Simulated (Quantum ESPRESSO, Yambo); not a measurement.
# A GW chain in Yambo: Te2Mo (2H monolayer), part 2 of 3

Wanted: ground state, empty states, screening and self-energy for Te2Mo (2H monolayer).

Quantum ESPRESSO 7.5 and Yambo 5.3.0; PBE and many-body steps on it, plane waves. Known limits of the many-body steps: not at the basis limit; no spin-orbit coupling.

So far. Step 2 (Ground state): The gap is direct, at (0.333, 0.333, 0.000). Step 3 (Bands along the symmetry lines): The gap is 1.070 eV, as in the run before at this level.

### 4. Empty states on the mesh, 6×6×1 mesh, 158 bands

Level of this step: DFT, PBE, plane waves, norm-conserving pseudopotentials (Quantum ESPRESSO).

The sums over transitions need many empty states on a uniform mesh; this step solves for them.

pw.in reads:

```
&control
  calculation = 'nscf'
  prefix = 'x'
  outdir = 'o'
  pseudo_dir = 'pseudo'
/
&system
  ibrav = 0
  nat = 3
  ntyp = 2
  ecutwfc = 88.0
  nbnd = 158
  force_symmorphic = .true.
/
&electrons
  conv_thr = 1e-9
  electron_maxstep = 80
  diago_full_acc = .true.
  diago_thr_init = 5e-6
/
ATOMIC_SPECIES
  Mo 95.95 Mo.upf
  Te 127.6 Te.upf
CELL_PARAMETERS angstrom
  3.5604216500 0.0000000000 0.0000000000
  -1.7802108250 3.0834155970 0.0000000000
  0.0000000000 0.0000000000 17.0000000000
ATOMIC_POSITIONS crystal
  Mo 0.3333333333 0.6666666667 0.5000000000
  Te 0.6666666667 0.3333333333 0.6064934710
  Te 0.6666666667 0.3333333333 0.3935065290
K_POINTS automatic
  6 6 1 0 0 0
```

Launch:

```sh
OMP_NUM_THREADS=1 mpirun -n 16 pw.x -nk 4 -in pw.in > pw.out
```

The log of the run:

```text
[banner, memory and clock lines left out]
Program PWSCF v.7.5 starts

     Atomic positions and unit cell read from directory:
     o/x.save/

     Message from routine setup:
     using ibrav=0 with symmetry is DISCOURAGED, use correct ibrav instead

     bravais-lattice index     =            0
     lattice parameter (alat)  =       6.7282  a.u.
     unit-cell volume          =    1259.4445 (a.u.)^3
     number of atoms/cell      =            3
     number of atomic types    =            2
     number of electrons       =        62.00
     number of Kohn-Sham states=          158
     kinetic-energy cutoff     =      88.0000  Ry
     charge density cutoff     =     352.0000  Ry
     Exchange-correlation= PBE
                           (   1   4   3   4   0   0   0)

     celldm(1)=   6.728222  celldm(2)=   0.000000  celldm(3)=   0.000000
     celldm(4)=   0.000000  celldm(5)=   0.000000  celldm(6)=   0.000000

     crystal axes: (cart. coord. in units of alat)
               a(1) = (   1.000000   0.000000   0.000000 )
               a(2) = (  -0.500000   0.866025   0.000000 )
               a(3) = (   0.000000   0.000000   4.774715 )

     reciprocal axes: (cart. coord. in units 2 pi/alat)
               b(1) = (  1.000000  0.577350 -0.000000 )
               b(2) = (  0.000000  1.154701  0.000000 )
               b(3) = (  0.000000 -0.000000  0.209437 )
     Pseudo is Norm-conserving + core correction, Zval = 14.0
     Generated using ONCVPSP code by D. R. Hamann
     Using radial grid of 1640 points,  6 beta functions with:
     Pseudo is Norm-conserving + core correction, Zval = 24.0
     Generated using ONCVPSP code by D. R. Hamann
     Using radial grid of 1294 points,  8 beta functions with:
     Mo               14.00    95.95000     Mo( 1.00)
     Te               24.00   127.60000     Te( 1.00)

     12 Sym. Ops. (no inversion) found

   Cartesian axes

     site n.     atom                  positions (alat units)
         1        Mo     tau(   1) = (  -0.0000000   0.5773503   2.3873577  )
         2        Te     tau(   2) = (   0.5000000   0.2886751   2.8958337  )
         3        Te     tau(   3) = (   0.5000000   0.2886751   1.8788817  )

     number of k points=     7
                       cart. coord. in units 2pi/alat
        k(    1) = (   0.0000000   0.0000000   0.0000000), wk =   0.0555556
        k(    2) = (   0.0000000   0.1924501   0.0000000), wk =   0.3333333
        k(    3) = (   0.0000000   0.3849002   0.0000000), wk =   0.3333333
        k(    4) = (   0.0000000  -0.5773503   0.0000000), wk =   0.1666667
        k(    5) = (   0.1666667   0.2886751   0.0000000), wk =   0.3333333
        k(    6) = (   0.1666667   0.4811252   0.0000000), wk =   0.6666667
        k(    7) = (   0.3333333   0.5773503   0.0000000), wk =   0.1111111

     Dense  grid:   140345 G-vectors     FFT dimensions: (  45,  45, 192)

     The potential is recalculated from file :
     o/x.save/charge-density

     Starting wfcs are   36 randomized atomic wfcs +  122 random wfcs

     Band Structure Calculation

     End of band structure calculation

          k = 0.0000 0.0000 0.0000 ( 17477 PWs)   bands (ev):

  -156.5656-156.5656-106.6138-106.6138-106.6138-106.6138-106.5440-106.5440
   -58.1082 -33.9132 -33.9132 -33.9031 -33.9031 -33.8503 -33.8503 -33.8402
   -33.8402 -33.8281 -33.8198 -32.2483 -32.1233 -32.1233  -9.9051  -8.9848
    -2.2916   0.9034   0.9774   0.9774   1.7380   1.7380   2.1615   5.6279
[...]
[... 8 further rows ...]
[...]
44.8292  45.1878  45.5702  45.9694  45.9694  46.8067

          k = 0.0000 0.1925 0.0000 ( 17487 PWs)   bands (ev):

  -156.5656-156.5656-106.6139-106.6139-106.6139-106.6139-106.5440-106.5440
[...]
[... 8 further rows ...]
[...]
45.1257  45.3330  45.5447  45.6642  45.8679  45.9389

          k = 0.0000 0.3849 0.0000 ( 17548 PWs)   bands (ev):

  -156.5656-156.5656-106.6140-106.6140-106.6139-106.6139-106.5440-106.5440
[...]
22.8117  22.8600  23.1516  23.3295  23.8069  24.4391  24.6463  24.9279
     [... 8 further rows ...]
    41.6845  41.8540  42.2030  42.3563  42.5376  42.9120  42.9138  42.9461
    43.0679  43.5327  44.0115  44.0604  44.3319  44.5426

          k = 0.0000-0.5774 0.0000 ( 17560 PWs)   bands (ev):

     [... further k-points ...]

     highest occupied, lowest unoccupied level (ev):     2.6091    3.6787

     XML data file, pseudopotentials, collected wavefunctions
```

Elapsed: 21 s, on 16 MPI ranks of Arm Neoverse V2, shared host; peak memory 1.9 GiB.

This step gave:

| Item | Value |
| --- | --- |
| gap | 1.070 eV |
| k of the valence top | 0.3333, 0.3333, 0 |
| k of the conduction bottom | 0.3333, 0.3333, 0 |
| least direct gap | 1.070 eV |
| k points computed | 7 |
| lowest point of the top converged band, above the valence top | 41.38 eV |

On this mesh the gap is 1.070 eV.

### 5. Conversion and set-up

This step: Yambo 5.3.0; conversion and set-up on PBE, plane waves, norm-conserving pseudopotentials.

The states are converted to the many-body program's format and the q mesh is built.

Launch:

```sh
(cd o/x.save; p2y > p2y.log; mv SAVE ../..); yambo > setup.log
```

The log of the run:

```text
 Yambo, version 5.3.0

 [02] CORE Variables Setup
 =========================

  [02.01] Unit cells
  ==================

  Cell kind             :  HCP
  Atoms in the cell     :  Mo  Te
  number of Mo atoms    :  1
  number of Te atoms    :  2

  List of atomic masses
  Mass of Mo    :  95.95000
  Mass of Te    :  127.6000

  List of atomic coordinates    : [cc]
  Mo1       : -0.33641E-09   3.8845       16.063      order 1
  Te1       :   3.36411   1.94227  19.48381  order 2
  Te2       :   3.36411   1.94227  12.64153  order 3

  Alat factors          :   6.72822   5.82681  32.12534 [a.u.]
  Direct lattice volume :   1259.44    [a.u.]
  Direct lattice vectors:  A[ 1 ]  A[ 2 ]  A[ 3 ]
   A[ 1 ]:  1.000000  0.000000  0.000000  [iru]
   6.728222  0.000000  0.000000  [cc]
   A[ 2 ]: -0.500000  1.000000  0.000000  [iru]
  -3.364111  5.826811  0.000000  [cc]
   A[ 3 ]:  0.000000  0.000000  1.000000  [iru]
    0.00000   0.00000  32.12534  [cc]

  Recip. lattice volume :  0.196952 [a.u.]
  Recip. lattice vectors:  B[ 1 ]  B[ 2 ]  B[ 3 ]
   B[ 1 ]:  1.000000  0.500000  0.000000  [iku]
   0.933855  0.539162 -0.000000  [cc]
   B[ 2 ]:  0.000000  1.000000  0.000000  [iku]
   0.000000  1.078323  0.000000  [cc]
   B[ 3 ]:  0.000000  0.000000  1.000000  [iku]
   0.000000 -0.000000  0.195583  [cc]

  [02.02] Symmetries
  ==================

  Inversion symmetry    : yes
  Spatial inversion     : no
  Inversion index       :  13
  K-space Time-reversal : yes
  Magnetic symmetries   : no
  Time-reversal derived K-space symmetries:  13  24
  Group table correct   : yes
  Symmetries units      :  [cc]

   [S  1]:   1.0000       0.0000       0.0000     -0.17747E-16   1.0000       0.0000       0.0000       0.0000       1.0000
   [S  2]:  -1.0000       0.0000       0.0000      0.17747E-16   1.0000       0.0000       0.0000       0.0000      -1.0000
   [S  3]: -0.500000  0.866025  0.000000 -0.866025 -0.500000  0.000000  0.000000  0.000000  1.000000
[...]
[S  9]: -0.500000 -0.866025  0.000000  0.866025 -0.500000  0.000000  0.000000  0.000000 -1.000000
   [S 10]: -0.500000  0.866025  0.000000 -0.866025 -0.500000  0.000000  0.000000  0.000000 -1.000000
     [... 12 further rows ...]
   [S*23]: -0.500000 -0.866025 -0.000000 -0.866025  0.500000 -0.000000 -0.000000 -0.000000 -1.000000
   [S*24]: -0.500000  0.866025 -0.000000  0.866025  0.500000 -0.000000 -0.000000 -0.000000 -1.000000

  [02.03] Reciprocal space
  ========================

  nG shells         :   6374
  nG charge         :  140345
  nG WFs            :  21027
  nC WFs            :  17598
  G-vecs. in first 80 shells:  [ Number ]
     1    3    5    7    9   11   17   29   41
    43   55   67   69   81   83   95  107  109
   115  127  139  151  153  165  177  189  201
[...]
777   789   801   803   815   827   851   863
  ...
  Shell energy in first 80 shells:  [ mHa ]
[...]
K/Q-points units:
  rlu = crystal or reduced units; cc = cartesian coordinates; iku = interal k-units

  K [1]          [rlu]:  0.000000  0.000000  0.000000
         WF components:  17477
  K [2]          [rlu]:  0.000000  0.166667  0.000000
         WF components:  17487
  K [3]          [rlu]:  0.000000  0.333333  0.000000
         WF components:  17548
  K [4]          [rlu]:  0.000000 -0.500000  0.000000
         WF components:  17560
  K [5]          [rlu]:  0.166667  0.166667  0.000000
         WF components:  17534
  K [6]          [rlu]:  0.166667  0.333333  0.000000
         WF components:  17593
  K [7]          [rlu]:  0.333333  0.333333  0.000000
         WF components:  17598

  [02.05] Energies & Occupations
  ==============================

  [X] === General ===
  [X] Electronic Temperature                        :  0.000000  0.000000 [eV K]
  [X] Bosonic    Temperature                        :  0.000000  0.000000 [eV K]
  [X] Finite Temperature mode                       : no
  [X] El. density                                   :  0.33221E+24 [cm-3]
  [X] Fermi Level                                   :  2.609124 [eV]

  [X] === Gaps and Widths ===
  [X] Conduction Band Min                           :  1.069543 [eV]
  [X] Valence Band Max                              :  0.000000 [eV]
  [X] Filled Bands                                  :  31
  [X] Empty Bands                                   :   32  158
  [X] Direct Gap                                    :  1.069543 [eV]
  [X] Direct Gap localized at k                     :   7
  [X] Indirect Gap                                  :  1.069543 [eV]
  [X] Indirect Gap between kpts                     :   7   7
  [X] Last valence band width                       :  0.685567 [eV]
  [X] 1st conduction band width                     :  1.949221 [eV]

  E @ K [1]:  [eV]
  -159.1747 -159.1747 -109.2230 -109.2230 -109.2230 -109.2230 -109.1531 -109.1531
[...]
occ @ K [1]
[...]
E @ K [2]:  [eV]
[...]
occ @ K [2]
[...]
E @ K [3]:  [eV]
[...]
occ @ K [3]
[...]
E @ K [4]:  [eV]
[...]
occ @ K [4]
[...]
E @ K [5]:  [eV]
[...]
occ @ K [5]
[...]
E @ K [6]:  [eV]
[...]
occ @ K [6]
[...]
E @ K [7]:  [eV]
[...]
occ @ K [7]
[...]
0.000000  0.000000  0.000000  0.000000  0.000000  0.000000  0.000000  0.000000
   0.000000  0.000000  0.000000  0.000000  0.000000  0.000000  0.000000  0.000000

 [03] Transferred momenta grid and indexing
 ==========================================

 IBZ Q-points                                      :   7
 BZ  Q-points                                      :   36

 K/Q-points units:
 rlu = crystal or reduced units; cc = cartesian coordinates; iku = interal k-units

 Q [1]          [rlu]:  0.000000  0.000000  0.000000
 Q [2]          [rlu]: -0.34154E-17  0.16667       0.0000
 Q [3]          [rlu]: -0.68308E-17  0.33333       0.0000
 Q [4]          [rlu]:  0.10246E-16 -0.50000       0.0000
 Q [5]          [rlu]:  0.166667  0.166667  0.000000
 Q [6]          [rlu]:  0.166667  0.333333  0.000000
 Q [7]          [rlu]:  0.333333  0.333333  0.000000

  [03.01] X indexes
  =================

   [03.01.01] Sigma indexes
   ========================

 [06] Game Over & Game summary
```

(Part 2 of 3 ends here.)

[Paths, hosts, dates, memory and timing lines, banners, echoed tables and standing remarks are left out of the program output.]

[Logs are printed without paths, hosts, clocks, repeated set-up lines and the standing remarks that a program may print on its own settings, such as how far it seeks lower states.]

[Runs of the session that timed out or met a known fault of the program may be left out.]

[Hosts, paths, dates, database ids (printed as entryN), source tags and the programs' standing remarks are cut or masked in the printed files.]
